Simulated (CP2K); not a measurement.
# NEXAFS of 3-methoxypyridine from linear-response TDDFT

Aim: the absorption lines of gas-phase 3-methoxypyridine (C K edge), atom by atom, and how they depend on functional, basis and the core-level correction.

Method: linear-response TDDFT with core-valence separation, all-electron GAPW, in CP2K 2026.2.

## (1) Starting point

Bond lengths: C1–O2 1.422 Å, O2–C3 1.364 Å, C3–C4 1.392 Å, C4–C5 1.396 Å, C5–C6 1.386 Å, C6–N7 1.348 Å, C3–C8 1.391 Å, N7–C8 1.356 Å, C1–H9 1.095 Å, C1–H10 1.095 Å, C1–H11 1.094 Å, C4–H12 1.084 Å, C5–H13 1.084 Å, C6–H14 1.086 Å. Angles: C1–O2–C3 116.8°, O2–C1–H9 111.1°, O2–C1–H10 111.1°, O2–C1–H11 107.8°, H9–C1–H10 111.2°, H9–C1–H11 107.7°, H10–C1–H11 107.7°, O2–C3–C4 126.6°, O2–C3–C8 116.1°, C4–C3–C8 117.2°, C3–C4–C5 119.5°, C3–C4–H12 122.1°, C5–C4–H12 118.4°, C4–C5–C6 118.6°.

## (2) Relaxing the start structure

The start structure is a rough guess, built from the bonding pattern.

The input, run.inp:

```
&GLOBAL
  PROJECT mol
  RUN_TYPE GEO_OPT
  PRINT_LEVEL LOW
  PREFERRED_DIAG_LIBRARY SCALAPACK
&END GLOBAL
&MOTION
  &GEO_OPT
    OPTIMIZER BFGS
    MAX_ITER 60
    MAX_FORCE 6.0E-4
    MAX_DR 6.0E-3
    RMS_DR 3.0E-3
  &END GEO_OPT
&END MOTION
&FORCE_EVAL
  &DFT
    BASIS_SET_FILE_NAME BASIS_MOLOPT_UZH
    POTENTIAL_FILE_NAME POTENTIAL_UZH
    CHARGE 0
    &MGRID
      CUTOFF 320
      REL_CUTOFF 40
    &END MGRID
    &SCF
      EPS_SCF 1.0E-6
      MAX_SCF 60
    &END SCF
    &XC
      &XC_FUNCTIONAL PBE
      &END XC_FUNCTIONAL
    &END XC
  &END DFT
  &SUBSYS
    &CELL
      ABC 15 15 15
      PERIODIC XYZ
    &END CELL
    &TOPOLOGY
      &CENTER_COORDINATES
      &END CENTER_COORDINATES
    &END TOPOLOGY
    &COORD
      C    -2.462100   -0.524100   -0.084400
      O    -1.653600    0.643600   -0.157400
      C    -0.304400    0.463300   -0.063900
      C     0.362300   -0.748100    0.095900
      C     1.755600   -0.761600    0.175100
      C     2.437000    0.442000    0.091300
      N     1.828100    1.634900   -0.063400
      C     0.474500    1.614000   -0.136900
      H    -2.245100   -1.206900   -0.912600
      H    -2.345300   -1.025200    0.882200
      H    -3.507400   -0.213300   -0.174200
      H    -0.166800   -1.692100    0.161900
      H     2.297600   -1.692600    0.299500
      H     3.521100    0.478200    0.148100
      H     0.008500    2.587700   -0.261400
    &END COORD
    &KIND C
      BASIS_SET TZV2P-MOLOPT-PBE-GTH-q4
      POTENTIAL GTH-PBE-q4
    &END KIND
    &KIND O
      BASIS_SET TZV2P-MOLOPT-PBE-GTH-q6
      POTENTIAL GTH-PBE-q6
    &END KIND
    &KIND N
      BASIS_SET TZV2P-MOLOPT-PBE-GTH-q5
      POTENTIAL GTH-PBE-q5
    &END KIND
    &KIND H
      BASIS_SET TZV2P-MOLOPT-PBE-GTH-q1
      POTENTIAL GTH-PBE-q1
    &END KIND
  &END SUBSYS
&END FORCE_EVAL
```

On the command line:

```sh
$ OMP_NUM_THREADS=2 cp2k.psmp -i run.inp -o run.out
```

Numbers of over 12 decimals in the logs are rounded to 6 here.

The log of the run:

```text
 [... set-up and first SCF ...]
    18 DIIS/Diag.  0.66E-06    1.4     0.00000093       -64.2286665637 -2.40E-12
  *** SCF run converged in    18 steps ***
  Electronic density on regular grids:        -41.9999999865        0.0000000135
  Core density on regular grids:               41.9999999973       -0.0000000027
  Total charge density on r-space grids:        0.0000000108
  Total charge density g-space grids:           0.0000000108
  Overlap energy of the core charge distribution:               3.40628e-06
[...]
Total charge density on r-space grids:        0.0000001189
  Total charge density g-space grids:           0.0000001189
  Overlap energy of the core charge distribution:               2.98075e-06
  Self energy of the core charge distribution:               -156.223601
  Core Hamiltonian energy:                                     47.621250
  Hartree energy:                                              63.324748
  Exchange-correlation energy:                                -18.953167
  Total energy:                                               -64.230767
 ENERGY| Total FORCE_EVAL ( QS ) energy [hartree]            -64.230767
```

Elapsed: 5.5 min, on 2 threads of Arm Neoverse V1, shared host; peak memory 1.6 GiB.

The optimisation converged. Bond lengths (Å): C1–O2 1.434, O2–C3 1.370, C3–C4 1.399, C3–C8 1.409, C4–C5 1.399, C5–C6 1.393, C6–N7 1.349, N7–C8 1.334, C–H 1.088 to 1.102.

## (3) C K edge, PBEh(45%), aug-cc-pVDZ

One atom of each bonding pattern is excited: C1 (bonded to O and 3 H), C3 (bonded to 2 C and O), C4 (bonded to 2 C and H), C5 (bonded to 2 C and H), C6 (bonded to C, N and H) and C8 (bonded to C, N and H).

The input, run.inp:

```
&GLOBAL
  PROJECT mol
  RUN_TYPE ENERGY
  PRINT_LEVEL LOW
  PREFERRED_DIAG_LIBRARY SCALAPACK
&END GLOBAL
&FORCE_EVAL
  &DFT
    BASIS_SET_FILE_NAME EMSL_BASIS_SETS
    POTENTIAL_FILE_NAME POTENTIAL
    AUTO_BASIS RI_XAS MEDIUM
    CHARGE 0
    &MGRID
      CUTOFF 300
      REL_CUTOFF 50
      NGRIDS 5
    &END MGRID
    &QS
      METHOD GAPW
    &END QS
    &POISSON
      PERIODIC NONE
      PSOLVER WAVELET
    &END POISSON
    &SCF
      SCF_GUESS ATOMIC
      EPS_SCF 1.0E-07
      MAX_SCF 60
    &END SCF
    &XC
      &XC_FUNCTIONAL
        &HYB_GGA_XC_PBEH
          _BETA 0.45
        &END HYB_GGA_XC_PBEH
      &END XC_FUNCTIONAL
      &HF
        FRACTION 0.45
        &MEMORY
          MAX_MEMORY 4800
        &END MEMORY
      &END HF
    &END XC
    &XAS_TDP
      &DONOR_STATES
        DEFINE_EXCITED BY_INDEX
        ATOM_LIST 1 3 4 5 6 8
        STATE_TYPES 1s 1s 1s 1s 1s 1s
        N_SEARCH 8
        LOCALIZE
      &END DONOR_STATES
      TAMM_DANCOFF T
      N_EXCITED 30
      GRID C 150 200
      &KERNEL
        RI_REGION 3
        &XC_FUNCTIONAL
          &HYB_GGA_XC_PBEH
            _BETA 0.45
          &END HYB_GGA_XC_PBEH
        &END XC_FUNCTIONAL
        &EXACT_EXCHANGE
          FRACTION 0.45
        &END EXACT_EXCHANGE
      &END KERNEL
    &END XAS_TDP
    &LOCALIZE
    &END LOCALIZE
  &END DFT
  &SUBSYS
    &CELL
      ABC 16 16 16
      PERIODIC NONE
    &END CELL
    &TOPOLOGY
      &CENTER_COORDINATES
      &END CENTER_COORDINATES
    &END TOPOLOGY
    &COORD
      C    -2.464612   -0.548433   -0.080769
      O    -1.649163    0.628200   -0.170940
      C    -0.293255    0.458397   -0.073335
      C     0.365260   -0.762914    0.102507
      C     1.761753   -0.746211    0.187000
      C     2.437547    0.468585    0.095098
      N     1.807570    1.649545   -0.076668
      C     0.476077    1.635315   -0.159085
      H    -2.236619   -1.254297   -0.895079
      H    -2.332887   -1.050841    0.890183
      H    -3.498515   -0.201188   -0.175644
      H    -0.180232   -1.701760    0.173355
      H     2.314875   -1.675450    0.322562
      H     3.526594    0.509394    0.160297
      H    -0.034392    2.591658   -0.299481
    &END COORD
    &KIND C
      BASIS_SET aug-cc-pVDZ
      POTENTIAL ALL
    &END KIND
    &KIND O
      BASIS_SET aug-cc-pVDZ
      POTENTIAL ALL
    &END KIND
    &KIND N
      BASIS_SET aug-cc-pVDZ
      POTENTIAL ALL
    &END KIND
    &KIND H
      BASIS_SET aug-cc-pVDZ
      POTENTIAL ALL
    &END KIND
  &END SUBSYS
&END FORCE_EVAL
```

The log of the run:

```text
[banner, memory and clock lines left out]
 [... set-up lines ...]
 [... banner ...]
 TOTAL NUMBERS AND MAXIMUM NUMBERS
  Total number of            - Atomic kinds:                                   4
                             - Atoms:                                         15
                             - Shell sets:                                    99
                             - Shells:                                       107
                             - Primitive Cartesian functions:                185
                             - Cartesian basis functions:                    263
                             - Spherical basis functions:                    247
  Maximum angular momentum of the orbital basis functions:                     2
 SCF PARAMETERS         Density guess:                                    ATOMIC
                        max_scf:                                              60
                        max_scf_history:                                       0
                        max_diis:                                              4
                        eps_scf:                                        1.00E-07
                        eps_scf_history:                                0.00E+00
                        eps_diis:                                       1.00E-01
                        eps_eigval:                                     1.00E-05
                        level_shift [a.u.]:                             0.000000
                        Mixing method:                           DIRECT_P_MIXING
                        No outer SCF
 Extrapolation method: initial_guess
 Number of electrons:                                                         58
 Number of occupied orbitals:                                                 29
 Number of molecular orbitals:                                                29
 Number of orbital functions:                                                247
 Number of independent orbital functions:                                    247
 SCF WAVEFUNCTION OPTIMIZATION
  Step     Update method      Time    Convergence         Total energy    Change
     1 P_Mix/Diag. 0.40E+00   36.6     1.86276502      -364.8889053101 -3.65E+02
     2 P_Mix/Diag. 0.40E+00    6.6     1.10091469      -363.6182435308  1.27E+00
     3 P_Mix/Diag. 0.40E+00    6.6     0.66616422      -363.0413277310  5.77E-01
     4 P_Mix/Diag. 0.40E+00    6.7     0.39736094      -362.7655385567  2.76E-01
     5 P_Mix/Diag. 0.40E+00    6.6     0.23458780      -362.6262365842  1.39E-01
     6 P_Mix/Diag. 0.40E+00    6.6     0.13670350      -362.5523739362  7.39E-02
     7 P_Mix/Diag. 0.40E+00    6.6     0.07849001      -362.5116747957  4.07E-02
     8 DIIS/Diag.  0.18E-02    6.5     0.06684598      -362.4886085770  2.31E-02
     9 DIIS/Diag.  0.20E-03    6.6     0.00021017      -362.4560647024  3.25E-02
    10 DIIS/Diag.  0.12E-03    6.6     0.00050043      -362.4560648037 -1.01E-07
    11 DIIS/Diag.  0.83E-04    6.6     0.00022066      -362.4560648448 -4.10E-08
    12 DIIS/Diag.  0.11E-04    6.6     0.00003391      -362.4560648574 -1.26E-08
    13 DIIS/Diag.  0.96E-05    6.7     0.00000548      -362.4560648576 -1.89E-10
    14 DIIS/Diag.  0.39E-05    6.8     0.00000282      -362.4560648576 -6.13E-11
    15 DIIS/Diag.  0.10E-05    6.7     0.00000179      -362.4560648576 -1.45E-11
    16 DIIS/Diag.  0.38E-06    6.6     0.00000044      -362.4560648577 -3.07E-12
    17 DIIS/Diag.  0.41E-06    6.6     0.00000018      -362.4560648577  5.68E-14
    18 DIIS/Diag.  0.58E-07    6.6     0.00000008      -362.4560648577 -7.39E-13
  *** SCF run converged in    18 steps ***
  Electronic density on regular grids:        -43.0820388593       14.9179611407
  Core density on regular grids:               58.0000000000       -0.0000000000
  Hard and soft densities (Lebedev):         -309.2756837777     -294.3577221205
  Total Rho_soft + Rho1_hard - Rho1_soft      -58.0000005165
  Total charge density (r-space):              -0.0000005165
  Total Rho_soft + Rho0_soft (g-space):        -0.0000006061
  Overlap energy of the core charge distribution:               1.08039e-05
  Self energy of the core charge distribution:               -305.259494
  Core Hamiltonian energy:                                    -54.591890
  Hartree energy:                                             113.000210
  Exchange-correlation energy:                                -11.601611
  Hartree-Fock Exchange energy:                               -21.767504
  GAPW| Exc from hard and soft atomic rho1:                   -16.863196
  GAPW| local Eh = 1 center integrals:                        -65.372590
  Total energy:                                              -362.456065
  !===========================================================================!
  !                              XAS TDP                                      !
  !    Starting TDDFPT driven X-rays absorption spectroscopy calculations     !
  !===========================================================================!
  # Create and initialize the XAS_TDP environment
 LOCALIZE| The spread relative to a set of orbitals is computed
 LOCALIZE| Orbitals to be localized: Those with index between          1 and        8
 LOCALIZE| Spread defined by the Berry phase operator
[...]
# Diagonalize localized MOs wrt the KS matrix in the subspace of each excited
    atom for better donor state identification.
  # Assign the relevant subset of the    8  lowest energy MOs to excited atoms
                    Associated    Associated        Distance to   MO spread (Ang^2)
  Spin  MO index    atom index     atom kind    MO center (Ang)   -w_i ln(|z_ij|^2)
     1         3             3             C          1.052E-04           2.756E-02
     1         4             1             C          9.699E-05           2.756E-02
     1         5             8             C          5.914E-05           2.757E-02
     1         6             6             C          6.176E-05           2.757E-02
     1         7             4             C          1.876E-05           2.757E-02
     1         8             5             C          1.152E-05           2.757E-02
  # Integrating the xc kernel on the atomic grids ...
      Excited atom, natoms in RI_REGION:
                 1                    8
                 3                   12
                 4                   12
                 5                    9
                 6                    8
                 8                    8
  # Computing the RI 3-center Coulomb integrals ...
  # Computing the RI 3-center Exchange integrals for batch    1(/   3) of 2 atoms of kind: C
  # Start of calculations for donor state of type 1s for atom   5 of kind C
    The following localized MO(s) have been associated with the donor state(s)
    based on the overlap with the components of a minimal STO basis:
                                             Spin   MO index     overlap(sum)
                                                1          8          0.97809
    The next best overlap for spin 1 is 0.00000 for MO with index    1
    Mulliken population analysis retricted to the associated MO(s) yields:
                                                  Spin  MO index     charge
                                                     1         8      0.976
    Calculations done:
    First singlet XAS excitation energy (eV):                281.414051
  # Start of calculations for donor state of type 1s for atom   8 of kind C
    The following localized MO(s) have been associated with the donor state(s)
    based on the overlap with the components of a minimal STO basis:
                                             Spin   MO index     overlap(sum)
                                                1          5          0.98343
    The next best overlap for spin 1 is 0.00000 for MO with index    1
    Mulliken population analysis retricted to the associated MO(s) yields:
                                                  Spin  MO index     charge
                                                     1         5      0.982
    Calculations done:
    First singlet XAS excitation energy (eV):                281.650285
  # Computing the RI 3-center Exchange integrals for batch    2(/   3) of 2 atoms of kind: C
  # Start of calculations for donor state of type 1s for atom   4 of kind C
    The following localized MO(s) have been associated with the donor state(s)
    based on the overlap with the components of a minimal STO basis:
                                             Spin   MO index     overlap(sum)
                                                1          7          0.97910
    The next best overlap for spin 1 is 0.00000 for MO with index    1
    Mulliken population analysis retricted to the associated MO(s) yields:
                                                  Spin  MO index     charge
                                                     1         7      0.978
    Calculations done:
    First singlet XAS excitation energy (eV):                281.475798
  # Start of calculations for donor state of type 1s for atom   6 of kind C
    The following localized MO(s) have been associated with the donor state(s)
    based on the overlap with the components of a minimal STO basis:
                                             Spin   MO index     overlap(sum)
                                                1          6          0.98465
    The next best overlap for spin 1 is 0.00000 for MO with index    1
    Mulliken population analysis retricted to the associated MO(s) yields:
                                                  Spin  MO index     charge
                                                     1         6      0.984
    Calculations done:
    First singlet XAS excitation energy (eV):                281.933951
  # Computing the RI 3-center Exchange integrals for batch    3(/   3) of 2 atoms of kind: C
  # Start of calculations for donor state of type 1s for atom   1 of kind C
    The following localized MO(s) have been associated with the donor state(s)
    based on the overlap with the components of a minimal STO basis:
                                             Spin   MO index     overlap(sum)
                                                1          4          0.99337
    The next best overlap for spin 1 is 0.00000 for MO with index    1
    Mulliken population analysis retricted to the associated MO(s) yields:
                                                  Spin  MO index     charge
                                                     1         4      0.993
    Calculations done:
    First singlet XAS excitation energy (eV):                285.115063
  # Start of calculations for donor state of type 1s for atom   3 of kind C
    The following localized MO(s) have been associated with the donor state(s)
    based on the overlap with the components of a minimal STO basis:
                                             Spin   MO index     overlap(sum)
                                                1          3          0.98299
    The next best overlap for spin 1 is 0.00000 for MO with index    1
    Mulliken population analysis retricted to the associated MO(s) yields:
                                                  Spin  MO index     charge
                                                     1         3      0.982
    Calculations done:
    First singlet XAS excitation energy (eV):                283.160171
  !===========================================================================!
  !     End of TDDFPT driven X-rays absorption spectroscopy calculations      !
  !===========================================================================!
 ENERGY| Total FORCE_EVAL ( QS ) energy [hartree]           -362.456065
```

It took 3 min on 2 threads; peak memory 3.9 GiB; 5.6 min of CPU time.

247 basis functions. The leading line of an atom is its first one with 35 % of the strongest within 2.5 eV of its lowest line over the strength cut. The first lines with a strength over 0.0015, states within 0.01 eV together:

```csv
atom,energy (eV),states,"strength, one atom"
C1 (bonded to O and 3 H),285.12,1,0.0382
,285.38,1,0.0021
,285.59,1,0.0071
,286.05,1,0.0120
,286.11,1,0.0246
,286.38,1,0.0070
,287.00,1,0.0033
C3 (bonded to 2 C and O),283.16,1,0.0598
,286.49,1,0.0180
,287.32,1,0.0045
,288.42,1,0.0022
,288.43,1,0.0036
,288.59,1,0.0016
,288.80,1,0.0091
C4 (bonded to 2 C and H),281.48,1,0.0497
,284.48,1,0.0106
,285.50,1,0.0027
,285.79,1,0.0021
,286.37,1,0.0023
,286.79,1,0.0054
,287.20,2,0.0058
C5 (bonded to 2 C and H),281.41,1,0.0513
,284.32,1,0.0112
,285.32,1,0.0018
,285.79,1,0.0021
,286.25,1,0.0016
,286.63,1,0.0029
,286.91,1,0.0029
"C6 (bonded to C, N and H)",281.93,1,0.0543
,284.99,1,0.0098
,285.77,1,0.0026
,286.40,2,0.0027
,286.99,1,0.0027
,287.29,1,0.0023
,287.70,2,0.0051
"C8 (bonded to C, N and H)",281.65,1,0.0511
,283.96,1,0.0021
,285.37,1,0.0086
,285.83,1,0.0048
,286.30,1,0.0030
,287.18,1,0.0024
,287.93,1,0.0090
```

On this uncorrected scale the thresholds (GW2X ionisation energy less its shift, from the run below) lie at C1 287.6, C3 288.0, C4 286.6, C5 286.4, C6 286.8 and C8 286.9 eV; lines above them are discretised continuum.

Broadened with Gaussians of full width 0.5 eV, alike atoms added (oscillator strength per eV; rows of zeros left out):

```csv
E (eV),sum,C1,C3,C4
280.75,0.001,0.000,0.000,0.000
281.00,0.023,0.000,0.000,0.008
281.25,0.142,0.000,0.000,0.053
281.50,0.268,0.000,0.000,0.092
281.75,0.224,0.000,0.000,0.041
282.00,0.129,0.000,0.000,0.005
282.25,0.036,0.000,0.000,0.000
282.50,0.004,0.000,0.001,0.000
282.75,0.018,0.000,0.018,0.000
283.00,0.085,0.000,0.084,0.000
283.25,0.105,0.000,0.102,0.000
283.50,0.035,0.000,0.031,0.000
283.75,0.007,0.000,0.002,0.001
284.00,0.013,0.000,0.000,0.002
284.25,0.033,0.000,0.001,0.011
284.50,0.039,0.001,0.001,0.020
284.75,0.039,0.017,0.001,0.009
285.00,0.088,0.063,0.000,0.001
285.25,0.095,0.065,0.000,0.003
285.50,0.064,0.031,0.000,0.008
285.75,0.063,0.032,0.000,0.008
286.00,0.092,0.067,0.003,0.004
286.25,0.105,0.062,0.020,0.005
286.50,0.087,0.023,0.036,0.008
286.75,0.058,0.008,0.017,0.012
287.00,0.061,0.014,0.005,0.015
287.25,0.069,0.017,0.009,0.017
287.50,0.050,0.009,0.007,0.011
287.75,0.061,0.015,0.002,0.006
288.00,0.097,0.030,0.002,0.012
288.25,0.129,0.045,0.009,0.017
288.50,0.148,0.056,0.020,0.018
288.75,0.131,0.039,0.024,0.019
289.00,0.084,0.015,0.015,0.016
```

[end of part 1 of 2]

[Banner, clock and machine lines of the logs are left out without a mark of their own.]

[Logs are printed without paths, hosts, clocks, repeated set-up lines and the standing remarks that a program may print on its own settings, such as how far it seeks lower states.]

[Hosts, paths, dates, database ids (printed as entryN), source tags and the programs' standing remarks are cut or masked in the printed files.]
